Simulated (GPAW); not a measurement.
C vacancy in C (monolayer), C K edge of atom 17, with 2 C at 1.39 Å (bent, 125°). Method: GPAW, PBE, excited-electron core hole (neutral cell), 17-atom cell with 7.4 Å between holes, 5×5×1 k points, dipole transitions, Gaussian full width 0.9 eV up to 4 eV, rising linearly to 3.5 eV at 25 eV.

```
C
1.0
     7.38000    0.00000    0.00000
    -3.69000    6.39127    0.00000
     0.00000    0.00000   10.40000
C
17
Direct
  0.00139 0.33229 0.49961
  0.32899 0.99841 0.49891
  0.00163 0.67019 0.49984
  0.32895 0.33165 0.49986
  0.66800 0.99878 0.49962
  0.33341 0.66713 0.50033
  0.66594 0.33352 0.49966
  0.66825 0.67039 0.50083
  0.22732 0.11419 0.49841
  0.22274 0.44663 0.49984
  0.55512 0.11210 0.49947
  0.22296 0.77717 0.49974
  0.55517 0.44414 0.50004
  0.88522 0.11529 0.49782
  0.55395 0.77738 0.50040
  0.88749 0.44428 0.49974
  0.88557 0.77117 0.50200
```

Energy from the lowest empty level; a common scale on which the isotropic spectrum has a mean of 1 over the first 20 eV.

```csv
E (eV),curve 1,curve 2,curve 3
-2.0,0.00,0.00,0.00
-1.0,0.05,0.01,0.00
0.0,3.34,0.37,0.03
1.0,1.77,0.68,0.08
2.0,0.02,3.64,0.01
3.0,0.00,1.46,0.00
4.0,0.00,1.20,0.00
5.0,0.01,1.90,0.01
6.0,0.02,1.30,0.02
7.0,0.24,1.09,0.13
8.0,0.63,0.64,0.69
9.0,0.65,0.67,2.01
10.0,1.01,0.84,3.38
11.0,1.13,0.99,2.41
12.0,1.05,0.80,1.52
13.0,1.29,0.65,1.88
14.0,1.28,0.54,2.01
15.0,1.07,0.41,1.78
16.0,0.99,0.44,1.58
17.0,1.12,0.55,1.59
18.0,1.23,0.65,1.71
19.0,1.18,0.66,1.59
20.0,1.06,0.59,1.34
21.0,0.98,0.60,1.17
22.0,1.05,0.68,1.16
```

Question: The curves are for the electric vector along different Cartesian axes of the cell as given, for this one atom. Which is which?

Curve 1: along y, main maxima 0.3 eV (4.34), 13.5 eV (1.34) and 18.1 eV (1.23). Curve 2: along z, main maxima 2.1 eV (3.74), 5.0 eV (1.90) and 10.9 eV (0.99). Curve 3: along x, main maxima 10.1 eV (3.38), 13.7 eV (2.04) and 18.1 eV (1.71). A K edge sees empty p states on the absorber. Each direction probes the empty orbitals that point along it. The hole lies in one spin channel, while the script sums the empty states of both and takes the lower zero; where the two channels are split, this blurs and shifts the curve. The cell shows no gap over 0.35 eV; the host's own band filling, the defect's levels or the functional may be the cause.

Wall times of the underlying runs (GPAW, PBE, spin-polarised, C, 17 atoms, k-mesh 4×4×1, cutoff 400 eV), all on 4 MPI ranks of Arm Neoverse V2, shared host:

| run | spectrum's k-mesh | empty bands | core hole | wall time |
| --- | --- | --- | --- | --- |
| SCF | – | – | – | 73 s |
| core-level spectrum | 5×5×1 | 139 | XCH | 6.5 min |

[Banner, clock and machine lines of the logs are left out without a mark of their own.]

[Logs are printed without paths, hosts, clocks, repeated set-up lines and the standing remarks that a program may print on its own settings, such as how far it seeks lower states.]

[Hosts, paths, dates, database ids (printed as entryN), source tags and the programs' standing remarks are cut or masked in the printed files.]

[Lists of maxima count a maximum above −3 eV only where it reaches 4 % of the highest in the window and stands out from its surroundings by 2 % of it (1.5 % where it reaches 55 %); shoulders and weaker maxima are passed over, and of the rest the first, up to two pre-edge ones and the few strongest are named.]
